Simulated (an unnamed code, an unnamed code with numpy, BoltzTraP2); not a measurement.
# TlCuI2 (invented, alpha-NaFeO2 type): band edges, effective masses and transport, part 3 of 4

Aim: where do the bands of TlCuI2 (invented, alpha-NaFeO2 type) have their extrema, how heavy are electrons and holes, and what Seebeck coefficient follows?

unnamed code; DFT PBEsol, scalar-relativistic, plane waves, PAW.

So far, gap on the ground-state mesh (eV): step 2 (a first look on a coarse mesh) 1.17; step 3 (relaxing cell and atoms) 0.742; step 4 (relaxing cell and atoms, k-mesh 9×9×9, smearing width 0.02 eV) 0.793. The relaxed cell has a = 4.138, c = 23.684 Å (conventional setting).

### 8. Search between mesh points

File input.yaml:

```yaml
crystal:
  lattice:
    - [2.069116213, 1.1946048025, 7.8945038788]
    - [-2.069116213, 1.1946048025, 7.8945038788]
    - [0.0, -2.3892096051, 7.8945038788]
  atoms:
    - { symbol: Cu, position: [1.0, 0.0, 0.0] }
    - { symbol: Tl, position: [0.5, 0.5, 0.5] }
    - { symbol: I, position: [0.2699624225, 0.2699624225, 0.2699624225] }
    - { symbol: I, position: [0.7300375775, 0.7300375775, 0.7300375775] }
kpoints:
  mp_grid: { grid: [9, 9, 9] }
hamiltonian:
  xc: pbesol
scf:
  occupations: { method: gaussian, width: 0.01 }
  n_extra_bands: 10
output:
  eigenvalues: true
  eigenstates:
    kpoints:
      - [0.403745852, 0.403745852, -0.483830562]
      - [0.409152546, 0.398339158, -0.483830562]
      - [0.406867408, 0.406867408, -0.490073674]
      - [0.424374547, 0.424374547, -0.463201867]
      - [0.409776235, 0.402130015, -0.488245109]
      - [0.405361688, 0.397715468, -0.479416015]
      - [0.422155652, 0.414509432, -0.469243872]
      - [0.392982272, 0.385336052, -0.498417252]
      [... 30 more points cut here ...]
checkpoint:
  read: start.run
  write: ck
  compress: false
  write_wavefunctions: false
  write_every: 100000
```

Started as:

```console
$ dft run input.yaml --threads 2 --pin off --max-ram 5120MiB --backend cpu --events-out ev --progress --plain --runs-dir out
```

Numbers of over 12 decimals in the logs are rounded to 6 here.

The log of the run:

```text
[...]
Crystal: 4 atoms, lattice volume = 117.081 Å³
Basis set: ecut = 420 eV, 2253 PW (Γ), FFT grids on a1−a3, a2−a3, a3
Bands: 43, of which v1, the nominal top of the filled ones, is band 33 counted from 1 (32 counted from 0)
Symmetry: 12 space group operations
[...]
k-points: 85 of 729
[...]
--- Band table (eV; the first three rows and the last of 85) ---
  k-point 0: bands = [... 29 lower, 7.2453, 7.4475, 8.6387, 8.6387, 11.6177, 12.4365, 13.0623, 13.0623, ... 6 higher]
  k-point 1: bands = [... 29 lower, 7.4268, 7.7383, 8.3093, 8.5566, 11.7939, 12.1113, 13.2071, 13.4056, ... 6 higher]
  k-point 2: bands = [... 29 lower, 7.4607, 7.5411, 8.3773, 8.4219, 11.1074, 11.6037, 13.2007, 13.2844, ... 6 higher]
  k-point 84: bands = [... 29 lower, 7.4812, 7.8834, 8.5677, 8.6887, 11.2245, 12.5646, 12.8165, 13.2615, ... 6 higher]
[key lines of the parts left out:]
SCF converged after 3 iterations
Free energy (F): -32749.901895 eV
Fermi energy:    9.085445 eV
```

Elapsed: 6.8 s, on 2 threads of Intel Xeon 6975P-C (Granite Rapids), shared host; peak memory 0.61 GiB; 13 s of CPU time.

### 9. Curvature at the band edges

Central differences along 13 directions give the curvature at each extremum. Two step lengths are used, which the caption names.

input.yaml, the sections that differ from step 8:

```yaml
output:
  eigenvalues: true
  eigenstates:
    kpoints:
      - [0.0, -0.5, -0.5]
      - [0.002634481, -0.502634481, -0.5]
      - [0.001521018, -0.498478982, -0.503042036]
      - [0.010051595, -0.489948405, -0.489948405]
      - [0.002938381, -0.500787337, -0.502151044]
      - [0.000787337, -0.502938381, -0.497848956]
      - [0.00897041, -0.494755308, -0.492892449]
      - [-0.005244692, -0.50897041, -0.507107551]
      [... 204 more points cut here ...]
# crystal, kpoints, hamiltonian, scf, checkpoint: as in step 8
```

The log of the run:

```text
[...]
Crystal: 4 atoms, lattice volume = 117.081 Å³
Basis set: ecut = 420 eV, 2253 PW (Γ), FFT grids on a1−a3, a2−a3, a3
Bands: 43, of which v1, the nominal top of the filled ones, is band 33 counted from 1 (32 counted from 0)
Symmetry: 12 space group operations
[...]
k-points: 85 of 729
[...]
SCF iter   3: F=-32749.901895 eV  HF=-32749.901895 eV  |F-HF|=2.55e-11  |Δ(HF+E_count)|=  1.67e-10  Δρ=2.74e-7  dr2=5.98e-11  ethr=1.00e-12  ⟨swp⟩=1.0  Hψ=8385  notcnv=0
SCF 1 converged in 3 iterations: F = -32749.901895 eV  dr2 = 5.98e-11
[...]
SCF converged after 3 iterations
Free energy (F): -32749.901895 eV
[...]
Internal energy: -32749.901895 eV  (E = F + TS)
E sigma→0 (E₀):  -32749.901895 eV
Fermi energy:    9.085445 eV
[...]
--- Band table (eV; the first three rows and the last of 85) ---
  k-point 0: bands = [... 29 lower, 7.2453, 7.4475, 8.6387, 8.6387, 11.6177, 12.4365, 13.0623, 13.0623, ... 6 higher]
  k-point 1: bands = [... 29 lower, 7.4268, 7.7383, 8.3093, 8.5566, 11.7939, 12.1113, 13.2071, 13.4056, ... 6 higher]
  k-point 2: bands = [... 29 lower, 7.4607, 7.5411, 8.3773, 8.4219, 11.1074, 11.6037, 13.2007, 13.2844, ... 6 higher]
  k-point 84: bands = [... 29 lower, 7.4812, 7.8834, 8.5677, 8.6887, 11.2245, 12.5646, 12.8165, 13.2615, ... 6 higher]
```

Elapsed: 16 s, on 2 threads; peak memory 0.75 GiB; 31 s of CPU time.

Numbers from this step:

- gap: 0.7127 eV
- least direct gap at the extrema: 0.8716 eV

Principal masses from central differences at 0.008 and 0.03 1/Å; none where several bands meet, where no mass tensor could be fitted or where the gap at the point is too small for a parabola; further search points (duplicates, points on the flank of a listed extremum, points without a mass tensor) are left out. Band extrema:

| band | point | k1 | k2 | k3 | valleys in the zone | degeneracy | E - E_VBM (eV) | direct gap there (eV) | m1 (m_e) | m2 (m_e) | m3 (m_e) | DOS mass of one valley (m_e) | conductivity mass (m_e) | non-parabolicity (1/eV) |
| --- | --- | --- | --- | --- | --- | --- | --- | --- | --- | --- | --- | --- | --- | --- |
| conduction | F | 0 | -0.5 | -0.5 | 3 | 1 | 0.7127 | 0.8716 | 0.106 | 0.31 | 0.65 | 0.278 | 0.211 | 0.94 |
| conduction | L | 0 | 0 | -0.5 | 3 | 1 | 1.1 | 1.481 | 0.206 | 0.229 | 0.679 | 0.318 | 0.281 | - |
| valence | (0.4,0.4,0.52) | 0.4032 | 0.4032 | -0.4841 | 6 | 1 | 0 | 2.567 | 0.26 | 1.31 | 2.72 | 0.975 | 0.602 | - |

Cartesian directions of the cell. Directional masses, by row:

| band | point | branch from the edge | offset from the edge (eV) | m along 100 (m_e) | m along 010 (m_e) | m along 001 (m_e) | m along 110 (m_e) | m along 101 (m_e) | m along 011 (m_e) | m along 111 (m_e) |
| --- | --- | --- | --- | --- | --- | --- | --- | --- | --- | --- |
| conduction | F | 1 | 0 | 0.311 | 0.311 | 0.129 | 0.312 | 0.121 | 0.141 | 0.13 |
| conduction | L | 1 | 0 | 0.229 | 0.647 | 0.209 | 0.338 | 0.219 | 0.274 | 0.257 |
| valence | (0.4,0.4,0.52) | 1 | 0 | 2.58 | 0.638 | 0.326 | 1.04 | 0.587 | 1.03 | 1.35 |

The refined gap is 0.713 eV, 81 meV under the value on the ground-state mesh, which misses an extremum. Spin–orbit coupling is left out, and with these heavy atoms it can move the edges and change the masses.

### 10. Transport from the interpolated bands

The bands are interpolated by star functions and summed on a fine mesh. With rigid bands and one relaxation time τ, the Seebeck coefficient is free of τ and the conductivities scale with it.

This step: DFT PBEsol, scalar-relativistic, plane waves, PAW (unnamed code with numpy post-processing).

This step gave:

- hole density-of-states mass at 300 K: 4.24 m_e, all valleys
- electron density-of-states mass at 300 K: 0.595 m_e, all valleys; rough where light
- gap used: 0.7127 eV

Rigid bands, constant relaxation time; rows that the mesh does not resolve are left out; y agrees with x. Transport, by row, the first 40 of 48 rows:

| T (K) | doping (cm^-3, + holes) | mu - E_VBM (eV) | S x (uV/K) | S z (uV/K) | sigma/tau x (1/(Ω m s)) | sigma/tau z (1/(Ω m s)) | kappa_e/tau x (W/(m K s)) | kappa_e/tau z (W/(m K s)) | S² sigma/tau x (W/(m K² s)) | S² sigma/tau z (W/(m K² s)) | R_H, B along z (cm³/C) | Lorenz number (1e-8 V²/K²) | conductivity mass (m_e) | minority/majority carriers | mean S with tau ~ 1/DOS (uV/K) |
| --- | --- | --- | --- | --- | --- | --- | --- | --- | --- | --- | --- | --- | --- | --- | --- |
| 300 | -1.00e21 | 1.133 | -35.8 | -31.7 | 4.74e19 | 1.05e20 | 3.65e14 | 8.16e14 | 6.06e10 | 1.06e11 | -0.00519 | 2.58 | 0.423 | 2.00e-20 | 16.1 |
| 300 | -3.00e20 | 0.9394 | -46.7 | -44.6 | 1.80e19 | 4.39e19 | 1.28e14 | 3.06e14 | 3.93e10 | 8.73e10 | -0.0196 | 2.34 | 0.317 | 1.20e-16 | -16.9 |
| 300 | -1.00e20 | 0.8276 | -86 | -86 | 6.93e18 | 1.70e19 | 4.54e13 | 1.11e14 | 5.12e10 | 1.26e11 | -0.0614 | 2.17 | 0.273 | 2.70e-14 | -50.1 |
| 300 | -3.00e19 | 0.7574 | -156.6 | -158.1 | 2.24e18 | 5.46e18 | 1.34e13 | 3.26e13 | 5.50e10 | 1.37e11 | -0.208 | 1.99 | 0.255 | 1.40e-12 | -111.5 |
| 300 | -1.00e19 | 0.7161 | -237.9 | -240.1 | 7.71e17 | 1.86e18 | 4.42e12 | 1.07e13 | 4.37e10 | 1.08e11 | -0.625 | 1.91 | 0.248 | 2.00e-11 | -186.5 |
| 300 | -3.00e18 | 0.6801 | -336.1 | -338.7 | 2.35e17 | 5.65e17 | 1.32e12 | 3.18e12 | 2.65e10 | 6.48e10 | -2.09 | 1.88 | 0.245 | 2.70e-10 | -281.6 |
| 300 | -1.00e18 | 0.6503 | -429.1 | -431.8 | 7.86e16 | 1.89e17 | 4.39e11 | 1.06e12 | 1.45e10 | 3.52e10 | -6.26 | 1.87 | 0.244 | 2.60e-9 | -373.6 |
| 300 | -1.00e17 | 0.5901 | -626.7 | -629.5 | 7.87e15 | 1.89e16 | 4.39e10 | 1.06e11 | 3.09e9 | 7.49e9 | -62.7 | 1.86 | 0.244 | 2.70e-7 | -570.7 |
| 300 | 1.00e17 | 0.1989 | 903.7 | 868.8 | 2.87e15 | 4.82e15 | 1.74e10 | 2.56e10 | 2.34e9 | 3.64e9 | 50.7 | 1.9 | 0.801 | 2.70e-7 | 796.4 |
| 300 | 1.00e18 | 0.1393 | 705.3 | 670.5 | 2.87e16 | 4.82e16 | 1.74e11 | 2.56e11 | 1.43e10 | 2.17e10 | 5.07 | 1.9 | 0.801 | 2.70e-9 | 598.1 |
| 300 | 3.00e18 | 0.1108 | 610.8 | 576 | 8.60e16 | 1.44e17 | 5.21e11 | 7.66e11 | 3.21e10 | 4.79e10 | 1.69 | 1.9 | 0.801 | 3.00e-10 | 503.6 |
| 300 | 1.00e19 | 0.0795 | 507.5 | 472.7 | 2.86e17 | 4.80e17 | 1.73e12 | 2.55e12 | 7.38e10 | 1.07e11 | 0.508 | 1.9 | 0.803 | 2.60e-11 | 400.3 |
| 300 | 3.00e19 | 0.0504 | 414.1 | 379.5 | 8.58e17 | 1.43e18 | 5.17e12 | 7.61e12 | 1.47e11 | 2.06e11 | 0.17 | 1.9 | 0.807 | 2.90e-12 | 307.2 |
| 300 | 1.00e20 | 0.0171 | 314.6 | 280.7 | 2.84e18 | 4.61e18 | 1.69e13 | 2.49e13 | 2.81e11 | 3.63e11 | 0.0512 | 1.9 | 0.821 | 2.40e-13 | 208.8 |
| 300 | 3.00e20 | -0.0168 | 229.4 | 198 | 8.40e18 | 1.28e19 | 4.87e13 | 7.06e13 | 4.42e11 | 5.01e11 | 0.0173 | 1.89 | 0.857 | 2.10e-14 | 129.7 |
| 300 | 1.00e21 | -0.0633 | 144.3 | 122 | 2.66e19 | 3.51e19 | 1.50e14 | 2.07e14 | 5.53e11 | 5.23e11 | 0.00528 | 1.92 | 0.958 | 1.10e-15 | 71.9 |
| 600 | -1.00e21 | 1.111 | -71.8 | -64.1 | 4.64e19 | 1.03e20 | 7.21e14 | 1.55e15 | 2.39e11 | 4.23e11 | -0.00519 | 2.54 | 0.432 | 3.90e-10 | 12 |
| 600 | -3.00e20 | 0.9237 | -95.5 | -90.5 | 1.74e19 | 4.16e19 | 2.44e14 | 5.59e14 | 1.58e11 | 3.41e11 | -0.0196 | 2.29 | 0.333 | 4.90e-8 | -38 |
| 600 | -1.00e20 | 0.8043 | -154.3 | -152.1 | 6.49e18 | 1.58e19 | 8.11e13 | 1.89e14 | 1.55e11 | 3.66e11 | -0.061 | 2.03 | 0.293 | 1.50e-6 | -98.5 |
| 600 | -3.00e19 | 0.715 | -241.9 | -241 | 2.06e18 | 5.01e18 | 2.40e13 | 5.64e13 | 1.20e11 | 2.91e11 | -0.206 | 1.91 | 0.278 | 2.80e-5 | -183.6 |
| 600 | -1.00e19 | 0.6498 | -331.1 | -330.8 | 6.98e17 | 1.70e18 | 8.08e12 | 1.89e13 | 7.65e10 | 1.86e11 | -0.62 | 1.88 | 0.273 | 2.90e-4 | -271.5 |
| 600 | -3.00e18 | 0.5846 | -430.8 | -431.5 | 2.12e17 | 5.15e17 | 2.79e12 | 6.14e12 | 3.93e10 | 9.59e10 | -2.06 | 2.08 | 0.271 | 0.0034 | -372.3 |
| 600 | -1.00e18 | 0.5284 | -508.1 | -515.4 | 7.33e16 | 1.78e17 | 1.99e12 | 3.46e12 | 1.89e10 | 4.72e10 | -5.89 | 3.82 | 0.269 | 0.03 | -463.4 |
| 600 | -1.00e17 | 0.4517 | -383.9 | -494.4 | 1.99e16 | 4.47e16 | 4.54e12 | 6.58e12 | 2.93e9 | 1.09e10 | -17.4 | 30.9 | - | 0.58 | -581 |
| 600 | 1.00e17 | 0.4231 | -92.7 | -303.1 | 1.52e16 | 3.08e16 | 5.80e12 | 9.17e12 | 1.31e8 | 2.83e9 | -15 | 56.4 | - | 0.58 | -608.9 |
| 600 | 1.00e18 | 0.3467 | 666.3 | 557.1 | 2.71e16 | 3.86e16 | 3.42e12 | 7.43e12 | 1.20e10 | 1.20e10 | 2.8 | 25.6 | 0.939 | 0.03 | -350 |
| 600 | 3.00e18 | 0.2913 | 688.1 | 655.7 | 7.35e16 | 9.91e16 | 1.82e12 | 3.68e12 | 3.48e10 | 4.26e10 | 1.57 | 4.95 | 1.03 | 0.0035 | 282.1 |
| 600 | 1.00e19 | 0.2291 | 599.7 | 579.1 | 2.42e17 | 3.24e17 | 2.48e12 | 3.85e12 | 8.70e10 | 1.08e11 | 0.497 | 1.82 | 1.05 | 3.20e-4 | 483.2 |
| 600 | 3.00e19 | 0.172 | 506.6 | 487.2 | 7.24e17 | 9.66e17 | 6.48e12 | 9.27e12 | 1.86e11 | 2.29e11 | 0.167 | 1.53 | 1.05 | 3.50e-5 | 424.2 |
| 600 | 1.00e20 | 0.1086 | 403.6 | 384.9 | 2.40e18 | 3.19e18 | 2.11e13 | 2.99e13 | 3.92e11 | 4.72e11 | 0.0499 | 1.5 | 1.06 | 3.10e-6 | 326.8 |
| 600 | 3.00e20 | 0.0487 | 310.7 | 293.5 | 7.13e18 | 9.30e18 | 6.27e13 | 8.77e13 | 6.88e11 | 8.01e11 | 0.0166 | 1.51 | 1.08 | 3.20e-7 | 238.6 |
| 600 | 1.00e21 | -0.0239 | 211.7 | 199.3 | 2.29e19 | 2.86e19 | 2.03e14 | 2.77e14 | 1.03e12 | 1.14e12 | 0.00486 | 1.53 | 1.14 | 2.40e-8 | 153.8 |
| 900 | -1.00e21 | 1.082 | -103.7 | -89.7 | 4.46e19 | 9.75e19 | 9.70e14 | 1.90e15 | 4.80e11 | 7.84e11 | -0.00522 | 2.29 | 0.453 | 1.50e-6 | -3.7 |
| 900 | -3.00e20 | 0.893 | -145.2 | -135.8 | 1.63e19 | 3.82e19 | 3.49e14 | 7.41e14 | 3.43e11 | 7.04e11 | -0.0195 | 2.26 | 0.359 | 5.70e-5 | -63.7 |
| 900 | -1.00e20 | 0.7624 | -212.2 | -205.8 | 5.97e18 | 1.43e19 | 1.21e14 | 2.60e14 | 2.69e11 | 6.05e11 | -0.0605 | 2.13 | 0.323 | 9.30e-4 | -137.7 |
| 900 | -3.00e19 | 0.6508 | -298.9 | -296.1 | 1.90e18 | 4.55e18 | 4.69e13 | 9.20e13 | 1.69e11 | 3.99e11 | -0.2 | 2.47 | 0.308 | 0.013 | -230.5 |
| 900 | -1.00e19 | 0.5673 | -347 | -361.3 | 7.25e17 | 1.72e18 | 4.43e13 | 6.76e13 | 8.73e10 | 2.24e11 | -0.512 | 5.48 | - | 0.1 | -312.7 |
| 900 | -3.00e18 | 0.5096 | -292.2 | -357.9 | 3.92e17 | 8.87e17 | 6.52e13 | 9.09e13 | 3.35e10 | 1.14e11 | -0.831 | 14.7 | - | 0.45 | -369.7 |
| 900 | -1.00e18 | 0.4888 | -227.2 | -327.3 | 3.29e17 | 7.16e17 | 7.55e13 | 1.07e14 | 1.70e10 | 7.67e10 | -0.885 | 20.8 | - | 0.76 | -388.3 |
| 900 | -1.00e17 | 0.4791 | -186 | -304.5 | 3.08e17 | 6.54e17 | 8.00e13 | 1.15e14 | 1.06e10 | 6.06e10 | -0.88 | 24 | - | 0.97 | -396.2 |

Mean of the diagonal. The Seebeck coefficient by p-type doping:

| p-type doping (cm^-3) | 300 K (μV/K) | 600 K (μV/K) | 900 K (μV/K) |
| --- | --- | --- | --- |
| 1.0e17 | 892 | -163 | -217 |
| 1.0e18 | 694 | 630 | -174 |
| 3.0e18 | 599 | 677 | -61.1 |
| 1.0e19 | 496 | 593 | 281 |
| 3.0e19 | 403 | 500 | 478 |
| 1.0e20 | 303 | 397 | 434 |
| 3.0e20 | 219 | 305 | 345 |
| 1.0e21 | 137 | 208 | 244 |

The density of states has structure finer than the step of the table below, so its rows give means over 0.1 eV, whole bins alone (the curve runs from -1.5 to 2.2 eV). Peaks (eV: height): -1.44: 26.4, -1.38: 24.8, -1.24: 20.0, -0.18: 6.28.

Density of states against energy, zero at the valence-band maximum; means over each step:

| energy (eV) | density of states (states/eV/cell) |
| --- | --- |
| -1.4 | 22.4 |
| -1.3 | 16.4 |
| -1.2 | 8.87 |
| -1.1 | 2.57 |
| -1.0 | 1.65 |
| -0.9 | 1.41 |
| -0.8 | 4.65 |
| -0.7 | 4.71 |
| -0.6 | 4.65 |
| -0.5 | 5.11 |
| -0.4 | 4.76 |
| -0.3 | 5.80 |
| -0.2 | 5.96 |
| -0.1 | 4.03 |
| 0.0 | 0.467 |
| 0.1 | 0 |
| 0.2 | 0 |
| 0.3 | 0 |
| 0.4 | 0 |
| 0.5 | 0 |
| 0.6 | 0 |
| 0.7 | 0.0178 |
| 0.8 | 0.127 |
| 0.9 | 0.225 |
| 1.0 | 0.338 |
| 1.1 | 0.528 |
| 1.2 | 1.20 |
| 1.3 | 1.82 |
| 1.4 | 1.92 |
| 1.5 | 1.79 |
| 1.6 | 1.60 |
| 1.7 | 1.51 |
| 1.8 | 1.42 |
| 1.9 | 1.50 |
| 2.0 | 1.74 |
| 2.1 | 2.22 |

The hot, lightly doped rows show conduction by both carriers. Its onset is set by the gap, which a semilocal level does not get right.

Settings: bands on 18×18×18 points, 3231 star functions (5 a point), sums on 120×120×120; no shift of the gap.

The thermal density-of-states mass of electrons, 0.59 mₑ, agrees with 0.58 mₑ from the curvature and the valley count.

[end of part 3 of 4]

[Launcher and loader lines and one remark on files are left out of these logs.]

[Logs are printed without paths, hosts, clocks, repeated set-up lines and the standing remarks that a program may print on its own settings, such as how far it seeks lower states.]

[Hosts, paths, dates, database ids (printed as entryN), source tags and the programs' standing remarks are cut or masked in the printed files.]
